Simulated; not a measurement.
# Li on graphene in every 14 sites: bands and core levels, part 2 of 4

What would XPS and angle-resolved spectra of Li on graphene in every 14 sites look like?

DFT, LDA, plane-wave PAW, default files, scalar-relativistic.

So far, work function, upper face (eV): step 2 (the plain sheet) 4.56.

In doubt: warnings of the run leave room for a lower electronic state, so energies may not be the lowest and differences between runs may mislead.

## 3. Relaxation

System of this step: LiC14. The cell holds 15 atoms: 1 Li and 14 C. Cell: a = 6.527 Å, b = 6.527 Å, c = 16.274 Å, α = 90.0°, β = 90.0°, γ = 120.0°. It derives from C. How the cell was made: modified sheet; group set above the sheet; group: Li. Vacuum lies along c.

The cut or typed positions aren't at rest, and spectra shift with geometry, so the relaxation comes first. A dipole correction cancels the field between unlike faces.

Input file input.yaml:

```yaml
crystal:
  lattice:
    - [6.1675, 2.1364846711, 0.0]
    - [-4.934, 4.2729693423, 0.0]
    - [0.0, 0.0, 16.2742118492]
  atoms:
    - { symbol: Li, position: [0.284849142, 0.857167166, 0.569871643], spin: 0.3 }
    - { symbol: C, position: [0.093570756, 0.616854352, 0.434326875], spin: 0.3 }
    - { symbol: C, position: [0.909563348, 0.383088504, 0.434139683], spin: 0.3 }
    - { symbol: C, position: [0.335127144, 0.669328362, 0.433728009], spin: 0.3 }
    - { symbol: C, position: [0.667618442, 0.333589171, 0.433307098] }
    - { symbol: C, position: [0.950625013, 0.188965288, 0.433032602] }
    - { symbol: C, position: [0.524735638, 0.908540712, 0.43284539] }
    - { symbol: C, position: [0.374702819, 0.473239655, 0.432809012] }
    - { symbol: C, position: [0.480329415, 0.098424167, 0.43274899], spin: 0.3 }
    - { symbol: C, position: [0.236840213, 0.048531969, 0.432741131], spin: 0.3 }
    - { symbol: C, position: [0.811435673, 0.764759872, 0.431996998], spin: 0.3 }
    - { symbol: C, position: [0.761195417, 0.954068133, 0.431946967], spin: 0.3 }
    - { symbol: C, position: [0.050349426, 0.81301605, 0.431646816], spin: 0.3 }
    - { symbol: C, position: [0.620363831, 0.523778866, 0.431491956], spin: 0.3 }
    - { symbol: C, position: [0.195869261, 0.241634968, 0.430128357], spin: 0.3 }
magnetization:
  spin_polarized: true
kpoints:
  mp_grid: { grid: [6, 6, 1] }
scf:
  occupations: { method: fermi_dirac, width: 0.03 }
  n_extra_bands: 13
hamiltonian:
  xc: lda
  pseudopotentials: { kind: paw }
output:
  forces: true
  write_potential: true
  volumetric_format: []
efield:
  axis: 3
  dipole_correction: true
relax:
  f_tol: 0.03
  max_steps: 45
```

On the command line:

```
$ dft run input.yaml --threads 8 --pin off --max-ram 12288MiB --backend cpu --events-out ev --progress --plain --runs-dir out
```

Numbers of over 12 decimals in the logs are rounded to 6 here.

The log of the run:

```text
Warning: the band count 43 (scf.n_extra_bands) hosts the net moment |M| = 3.3000 μB (N_el = 59) but caps the reachable moment at 2·n_bands − N_el = 27.0000 μB, below the 47 bands that the automatic rule leaves for it — a moment growing past the seed, or the majority channel's smearing tail, pins there with fewer empty majority states than that count leaves; raise or omit scf.n_extra_bands unless the cap is intended
[...]
Crystal: 15 atoms, lattice volume = 600.436 Å³
Basis set: ecut = 420 eV, 11707 PW (Γ)
Bands: 43, of which v1, the nominal top of the filled ones, is band 30 counted from 1 (29 counted from 0)
Symmetry: 1 space group operations
k-points: 20 of 36 (time reversal used)
[...]
Starting moments: Σ|m| = 3.3 μB on 11 of 15 sites
[...]
SCF iter   1: F=—  HF=-3612.683389 eV  |F-HF|=—  |Δ(HF+E_count)|=         —  Δρ=3.53e-2 (↑2.79e-2 ↓3.53e-2)  dr2=2.55e1  dr2_m=4.78e-1  M=0.285 μB ∫|m|=0.418 μB  β_m=0.30  ethr=3.10e-3  p=0.000 e·Å  D=9.93e-9 V/Å  ΔV_dip=-0.00 eV  dr2_dipole=5.32e-1  V_vac-E_F(+/−)=7.28/7.28 eV  ⟨swp⟩=17.9  Hψ=13762  notcnv=0  defer=11
efield: sawtooth ramp at fractional position 0.9500 (placed from the atoms, in the widest stretch of the axis that holds none; the zero of the levels goes with the place), width 0.1000; the density the first Hamiltonian is built on has a dipole p = 0.000 e·Å; the dipole correction subtracts the counter field D = 9.93e-9 V/Å, which shifts the + side's vacuum level by -0.00 eV against the − side's; the planar-averaged density in the ramp window peaks in size at 1.1e-6 e/Å³
[...]
spin=Collinear: LDOS preconditioning applied to the charge; magnetization (m = ρ↑ − ρ↓) channel mixes plain (no charge-response kernel on spin).
SCF iter   2: F=—  HF=-3605.700514 eV  |F-HF|=—  |Δ(HF+E_count)|=    6.98e0  Δρ=2.26e-2 (↑1.73e-2 ↓2.26e-2)  dr2=1.03e1  dr2_m=2.47e-1  M=0.227 μB ∫|m|=0.331 μB  β_m=0.30  ethr=3.10e-3  p=0.412 e·Å  D=1.24e-1 V/Å  ΔV_dip=-2.02 eV  dr2_dipole=1.97e-1  V_vac-E_F(+/−)=4.03/6.05 eV  ⟨swp⟩=4.4  Hψ=3917  notcnv=0  defer=261  κ⁻¹=1.0e0(r=1)
[...]
SCF iter  10: F=—  HF=-3601.953332 eV  |F-HF|=—  |Δ(HF+E_count)|=   6.68e-3  Δρ=7.35e-4 (↑7.35e-4 ↓4.85e-4)  dr2=2.98e-2  dr2_m=1.51e-3  M=0.062 μB ∫|m|=0.081 μB  β_m=0.44  ethr=6.02e-5  p=0.294 e·Å  D=8.85e-2 V/Å  ΔV_dip=-1.44 eV  dr2_dipole=1.47e-2  V_vac-E_F(+/−)=2.31/3.75 eV  ⟨swp⟩=6.5  Hψ=2956  notcnv=0  defer=200
[...]
spin-set hold released at iteration 10 (site moments contracting): the magnetisation degrees of freedom join the quasi-Newton model from the next iteration; the mixer history was flushed
SCF iter  11: F=—  HF=-3601.953041 eV  |F-HF|=—  |Δ(HF+E_count)|=   2.90e-4  Δρ=4.93e-4 (↑4.93e-4 ↓3.09e-4)  dr2=1.75e-2  dr2_m=5.95e-4  M=0.055 μB ∫|m|=0.069 μB  β_m=0.65  ethr=5.06e-5  p=0.285 e·Å  D=8.59e-2 V/Å  ΔV_dip=-1.40 eV  dr2_dipole=8.90e-3  V_vac-E_F(+/−)=2.33/3.73 eV  ⟨swp⟩=2.5  Hψ=1797  notcnv=0  defer=196
density mixer auto → msr1: a metal under ldos (density of states about μ 0.60 of a free-electron gas's, 50 screened modes)
SCF iter  12: F=—  HF=-3601.951494 eV  |F-HF|=—  |Δ(HF+E_count)|=   1.55e-3  Δρ=1.36e-4 (↑1.08e-4 ↓1.36e-4)  dr2=7.70e-4  dr2_m=5.82e-5  M=0.030 μB ∫|m|=0.037 μB  β_m=0.82  ethr=2.97e-5  p=0.255 e·Å  D=7.67e-2 V/Å  ΔV_dip=-1.25 eV  dr2_dipole=3.88e-4  V_vac-E_F(+/−)=2.44/3.69 eV  ⟨swp⟩=3.6  Hψ=2204  notcnv=0  defer=196
[...]
SCF iter  19: F=-3601.951883 eV  HF=-3601.951883 eV  |F-HF|=3.83e-10  |Δ(HF+E_count)|=   1.11e-8  Δρ=3.37e-7 (↑3.37e-7 ↓2.22e-7)  dr2=3.65e-9  dr2_m=2.09e-10  M=0.000 μB ∫|m|=0.000 μB  ethr=4.99e-11  p=0.239 e·Å  D=7.20e-2 V/Å  ΔV_dip=-1.17 eV  dr2_dipole=1.04e-9  V_vac-E_F(+/−)=2.51/3.68 eV  ⟨swp⟩=6.4  Hψ=10066  notcnv=0
WARN: efield: at this solve's end the planar-averaged density reaches 3.35e-5 e/Å³ inside the ramp window [0.8886, 0.1114] (bound 1e-5 e/Å³); the window's nearer edge stands 5.19 Å from this solve's nearest atom along the axis. Its work functions, free energy, forces, stress, dipole, levels and responses can be off, and this figure does not tell by how much. A short vacuum, a low `basis.ecutwfc` or `basis.ecutrho_ratio` and negative occupations (`scf.occupations.method`) can put density there. See the manual's quickstart, § The vacuum guard
WARN: the starting moments were not kept: the SCF closed with an absolute magnetisation of 8.6e-5 μB, where they sum to 3.3 μB in size (11 sites). That is at most 0.1 of that sum. Measured as dr2_m measures the in/out step, that magnetisation stands 1.8e-10 eV from none, at or under the dr2_threshold of 2.3e-5 eV: it is no larger than a step whose dr2_m would equal this threshold. The system may hold no moment; this  [...]
SCF 1 converged in 19 iterations: F = -3601.951883 eV  dr2 = 3.65e-9
[...]
relax step   1: F+E_penalty+E_count = -3601.95188255 eV  Δ(F+E_penalty+E_count) = +0.000e0 eV  max|allowed force component| = 2.780e0 eV/Å  Δτ_max = 0.0000 Å  (19 SCF iters, dr2 threshold 2.25e-5 eV, accepted)
[...]
Starting moments: Σ|m| = 3.3 μB on 11 of 15 sites; this step starts from the density that it was given
[...]
iter 1 solved again at ethr=1.72e-4 eV; its pass at ethr=3.10e-3 eV (dr2=1.01e-1 eV) is discarded
SCF iter   1: F=—  HF=-3602.267077 eV  |F-HF|=—  |Δ(HF+E_count)|=         —  Δρ=3.76e-3 (↑3.76e-3 ↓3.28e-3)  dr2=1.01e-1  dr2_m=4.62e-2  M=-0.037 μB ∫|m|=0.057 μB  β_m=0.30  ethr=1.72e-4  p=0.239 e·Å  D=7.20e-2 V/Å  ΔV_dip=-1.17 eV  dr2_dipole=2.30e-3  V_vac-E_F(+/−)=2.49/3.66 eV  ⟨swp⟩=2.9  Hψ=9046  notcnv=0  defer=182
efield: sawtooth ramp at fractional position 0.9500 (handed on by an earlier solve), width 0.1000; the density the first Hamiltonian is built on has a dipole p = 0.239 e·Å; the dipole correction subtracts the counter field D = 7.20e-2 V/Å, which shifts the + side's vacuum level by -1.17 eV against the − side's; the planar-averaged density in the ramp window peaks in size at 3.3e-5 e/Å³
[...]
SCF iter   2: F=—  HF=-3602.285840 eV  |F-HF|=—  |Δ(HF+E_count)|=   1.88e-2  Δρ=2.62e-3 (↑2.62e-3 ↓2.17e-3)  dr2=3.55e-2  dr2_m=2.43e-2  M=-0.045 μB ∫|m|=0.059 μB  β_m=0.50  ethr=1.71e-4  p=0.235 e·Å  D=7.09e-2 V/Å  ΔV_dip=-1.15 eV  dr2_dipole=5.52e-3  V_vac-E_F(+/−)=2.46/3.61 eV  ⟨swp⟩=2.9  Hψ=3084  notcnv=0  defer=174
[...]
SCF iter  51: F=-3602.312537 eV  HF=-3602.312536 eV  |F-HF|=5.73e-7  |Δ(HF+E_count)|=   7.93e-6  Δρ=2.88e-6 (↑2.88e-6 ↓2.77e-6)  dr2=1.83e-8  dr2_m=4.27e-8  M=-0.005 μB ∫|m|=0.005 μB  ethr=1.73e-11  p=0.268 e·Å  D=8.06e-2 V/Å  ΔV_dip=-1.31 eV  dr2_dipole=5.21e-9  V_vac-E_F(+/−)=2.34/3.66 eV  ⟨swp⟩=6.2  Hψ=10753  notcnv=0
[...]
the starting moments were not kept: the SCF closed with an absolute magnetisation of 4.6e-3 μB, where they sum to 3.3 μB in size (11 sites). That is at most 0.1 of that sum. Measured as dr2_m measures the in/out step, that magnetisation stands 5.2e-7 eV from none, at or under the dr2_threshold of 1.0e-4 eV: it is no larger than a step whose dr2_m would equal this threshold.
The SCF converged. Along the directions that its mixing steps explored, a Ritz value of the dielectric operator 1 − χ₀K read negative at each of the last 4 readings (its real part and the size of its imaginary part sum to between -9.2 and -0.32).
SCF 2 converged in 51 iterations: F = -3602.312537 eV  dr2 = 1.83e-8
relax step   2: F+E_penalty+E_count = -3602.31253652 eV  Δ(F+E_penalty+E_count) = -3.607e-1 eV  max|allowed force component| = 1.275e0 eV/Å  Δτ_max = 0.1958 Å  (51 SCF iters, dr2 threshold 1.00e-4 eV, accepted)
SCF iter   1: F=—  HF=-3602.482980 eV  |F-HF|=—  |Δ(HF+E_count)|=         —  Δρ=3.68e-3 (↑3.68e-3 ↓3.19e-3)  dr2=9.51e-2  dr2_m=4.57e-2  M=-0.047 μB ∫|m|=0.065 μB  β_m=0.30  ethr=1.61e-3  p=0.268 e·Å  D=8.06e-2 V/Å  ΔV_dip=-1.31 eV  dr2_dipole=6.53e-5  V_vac-E_F(+/−)=2.24/3.55 eV  ⟨swp⟩=5.8  Hψ=5590  notcnv=0  defer=124
[...]
SCF iter  14: F=-3602.532893 eV  HF=-3602.532893 eV  |F-HF|=2.28e-10  |Δ(HF+E_count)|=   1.65e-9  Δρ=7.32e-8 (↑6.40e-8 ↓7.32e-8)  dr2=8.90e-11  dr2_m=1.42e-11  M=-0.216 μB ∫|m|=0.221 μB  ethr=2.04e-12  p=0.304 e·Å  D=9.17e-2 V/Å  ΔV_dip=-1.49 eV  dr2_dipole=8.27e-12  V_vac-E_F(+/−)=2.06/3.56 eV  ⟨swp⟩=5.1  Hψ=9053  notcnv=0
[...]
SCF 3 converged in 14 iterations: F = -3602.532893 eV  dr2 = 8.90e-11
relax step   3: F+E_penalty+E_count = -3602.53289294 eV  Δ(F+E_penalty+E_count) = -2.204e-1 eV  max|allowed force component| = 5.393e-1 eV/Å  Δτ_max = 0.1950 Å  (14 SCF iters, accepted)
[...]
relax step   4: F+E_penalty+E_count = -3602.57989339 eV  Δ(F+E_penalty+E_count) = -4.700e-2 eV  max|allowed force component| = 1.718e-1 eV/Å  Δτ_max = 0.1976 Å  (13 SCF iters, accepted)
[...]
relax step   5: F+E_penalty+E_count = -3602.58436830 eV  Δ(F+E_penalty+E_count) = -4.475e-3 eV  max|allowed force component| = 5.197e-2 eV/Å  Δτ_max = 0.0280 Å  (10 SCF iters, accepted)
SCF iter   1: F=—  HF=-3602.584973 eV  |F-HF|=—  |Δ(HF+E_count)|=         —  Δρ=1.67e-4 (↑1.67e-4 ↓1.62e-4)  dr2=4.17e-4  dr2_m=5.76e-5  M=-0.163 μB ∫|m|=0.163 μB  β_m=1.20  ethr=6.75e-6  p=0.326 e·Å  D=9.82e-2 V/Å  ΔV_dip=-1.60 eV  dr2_dipole=1.48e-5  V_vac-E_F(+/−)=1.89/3.49 eV  ⟨swp⟩=2.2  Hψ=3745  notcnv=0  defer=213
[...]
SCF iter   9: F=-3602.584824 eV  HF=-3602.584824 eV  |F-HF|=6.64e-9  |Δ(HF+E_count)|=  7.93e-10  Δρ=3.14e-7 (↑2.52e-7 ↓3.14e-7)  dr2=7.42e-9  dr2_m=5.85e-11  M=-0.161 μB ∫|m|=0.161 μB  ethr=3.67e-11  p=0.323 e·Å  D=9.72e-2 V/Å  ΔV_dip=-1.58 eV  dr2_dipole=2.50e-9  V_vac-E_F(+/−)=1.91/3.49 eV  ⟨swp⟩=6.0  Hψ=8913  notcnv=0
[...]
SCF 6 converged in 9 iterations: F = -3602.584824 eV  dr2 = 7.42e-9
relax step   6: F+E_penalty+E_count = -3602.58482446 eV  Δ(F+E_penalty+E_count) = -4.562e-4 eV  max|allowed force component| = 3.187e-3 eV/Å  Δτ_max = 0.0065 Å  (9 SCF iters, accepted)
NSCF: frozen V_eff on 20 k-points
the search or the solves at the SCF's close seem to have found levels that the self-consistency loop had missed (the run counts 1). By its estimate they hold under 1e-12 electrons; where the run keeps them, the occupations were computed again with them
[...]
SCF converged after 9 iterations
Stability not checked: this state was not tested for a lower state beside it, because the mixer in use, unlike msr1, does not test its closes by its own steps (another_mixer; see scf.mixing.algorithm and scf.lower_state_search)
Magnetization: -0.1610 μB (29.4195 up, 29.5805 down)
Absolute magnetization: 0.1611 μB (∫|ρ↑−ρ↓|, with the PAW one-centre terms)
[...]
Per-site moments (μB) at R_I (Å): [(-0.00742336, 0.899543), (-8.285224533693898e-5, 0.586626), (-0.000110207, 0.586101), (-8.340521836272701e-5, 0.586626), (-0.000110349, 0.586101), (-0.000192652, 0.586333), (-8.302987637937382e-5, 0.586590), (-0.000109935, 0.586096), (-8.274490545668789e-5, 0.586607), (-8.34340376244486e-5, 0.586628), (-0.000110604, 0.586089), (-0.000110588, 0.586089), (-8.312420112083018e-5, 0.586593), (-0.000192856, 0.586331), (-0.000110033, 0.586096)]
Free energy (F): -3602.584824 eV
[...]
Internal energy: -3602.575670 eV  (E = F + TS)
E sigma→0 (E₀):  -3602.580247 eV
Entropy (-TS):   -0.009155 eV (-0.610 meV/atom)
Fermi energy:    -0.226677 eV
Dipole field:    D = 0.097185 V/Å  (p = 0.322480 e·Å, saw-weighted, corrected)
Work function:   Φ+ = 1.9087 eV   Φ− = 3.4910 eV
Levels:          The Fermi level and band energies are counted from a zero that moves with the ramp; work functions are not
Vacuum region:   at the solve's end the planar-averaged density reaches 1.92e-5 e/Å³ inside the ramp window [0.8886, 0.1114] (bound 1e-5 e/Å³)
[...]
--- Forces (eV/Å), atoms counted from 1 ---
  atom   1  Li     0.00016143     0.00003864     0.00154941
  atom   2  C     -0.00259438    -0.00079069    -0.00022175
  atom   3  C     -0.00067736     0.00180375     0.00019227
  atom   4  C      0.00318708     0.00098218     0.00054875
  atom   5  C      0.00146266    -0.00016253     0.00015385
  atom   6  C     -0.00058830    -0.00018781    -0.00017028
  atom   7  C     -0.00184938    -0.00259659    -0.00085891
  atom   8  C     -0.00165155    -0.00071816     0.00007519
  atom   9  C      0.00028405     0.00034766    -0.00046518
  atom  10  C     -0.00173322    -0.00090490     0.00016116
  atom  11  C     -0.00081593     0.00011927     0.00039126
  atom  12  C      0.00024853     0.00113654     0.00027073
  atom  13  C      0.00202636     0.00082597    -0.00073113
  atom  14  C      0.00065457     0.00013996     0.00017296
  atom  15  C      0.00188676    -0.00002939     0.00040976
  max |Σ_I F_I| component: 1.48e-3 eV/Å
--- Band table (eV; the first three rows and the last of 40) ---
  k-point 0 ↑: bands = [... 26 lower, -5.1722, -4.4234, -4.4225, -0.1052, 1.6610, 2.2295, 2.2299, 2.3730, ... 9 higher]
  k-point 1 ↑: bands = [... 26 lower, -4.7488, -4.6274, -4.1893, 0.0037, 0.8967, 1.3549, 1.6716, 1.7864, ... 9 higher]
  k-point 2 ↑: bands = [... 26 lower, -4.2475, -3.9486, -3.2334, -0.1578, 0.2891, 0.4903, 0.7433, 1.9031, ... 9 higher]
  k-point 19 ↓: bands = [... 26 lower, -3.9785, -3.3496, -3.0470, -0.1813, -0.1108, 0.0394, 0.3373, 1.2408, ... 9 higher]
--- Relaxed structure (6 steps of the walk, 6 accepted, 0 SCFs on fresh bases) ---
  F+E_penalty+E_count = -3602.58482446 eV   max|allowed force component| = 3.187e-3 eV/Å
  atoms:
    - { symbol: Li, position: [0.286459, 0.858328, 0.535836] }
    - { symbol: C, position: [0.095175, 0.619029, 0.434730] }
    - { symbol: C, position: [0.904976, 0.381317, 0.435336] }
    - { symbol: C, position: [0.334467, 0.667030, 0.434727] }
    - { symbol: C, position: [0.667975, 0.335342, 0.435337] }
    - { symbol: C, position: [0.953147, 0.191663, 0.435265] }
    - { symbol: C, position: [0.525791, 0.906333, 0.434736] }
    - { symbol: C, position: [0.381990, 0.476838, 0.435332] }
    - { symbol: C, position: [0.477788, 0.097635, 0.434734] }
    - { symbol: C, position: [0.238492, 0.049641, 0.434729] }
    - { symbol: C, position: [0.809474, 0.762822, 0.435335] }
    - { symbol: C, position: [0.763485, 0.953835, 0.435337] }
    - { symbol: C, position: [0.047174, 0.810338, 0.434732] }
    - { symbol: C, position: [0.619810, 0.525000, 0.435262] }
    - { symbol: C, position: [0.190972, 0.239836, 0.435332] }
```

Elapsed: 6.7 min, on 8 threads of Arm Neoverse N1, shared host; peak memory 1.8 GiB; 52 min of CPU time.

The steps of the relaxation:

```
step  energy less that of the first step (eV)  largest force component (eV/Å)
   1                                   0.0000                          2.7796
   2                                  -0.3607                          1.2755
   3                                  -0.5810                          0.5393
   4                                  -0.6280                          0.1718
   5                                  -0.6325                          0.0520
   6                                  -0.6329                          0.0032
```

The atoms that moved most (Å):

```
atom      dx      dy      dz  length
 Li1   0.004   0.008  -0.554   0.554
 C15  -0.021  -0.018   0.085   0.089
 C14  -0.009   0.004   0.061   0.062
  C8   0.027   0.031   0.041   0.058
 C12   0.015   0.004   0.055   0.057
 C11  -0.003  -0.012   0.054   0.056
 C13  -0.006  -0.018   0.050   0.054
  C6   0.002   0.017   0.036   0.040
```

Numbers from this step:

```yaml
free_energy: -3602.5848 eV
energy_at_zero_smearing: -3602.5802 eV
smearing_term_ts: 0.009155 eV
fermi_energy: -0.2267 eV
magnetization: -0.1610 μB
absolute_magnetization: 0.1611 μB
symmetry_operations: 1
work_function_upper_face: 1.906 eV
work_function_lower_face: 3.491 eV
```

The relaxation ends 42 meV an atom lower, with a largest force component of 0.0032 eV/Å.

(Part 2 of 4 ends here.)

[Logs are printed without paths, hosts, clocks, repeated set-up lines and the standing remarks that a program may print on its own settings, such as how far it seeks lower states.]

[Hosts, paths, dates, database ids (printed as entryN), source tags and the programs' standing remarks are cut or masked in the printed files.]

[Maps of the electrostatic potential energy from the program leave out the sawtooth potential of an applied field or a dipole correction, so their vacuum need not be flat; work functions include it.]
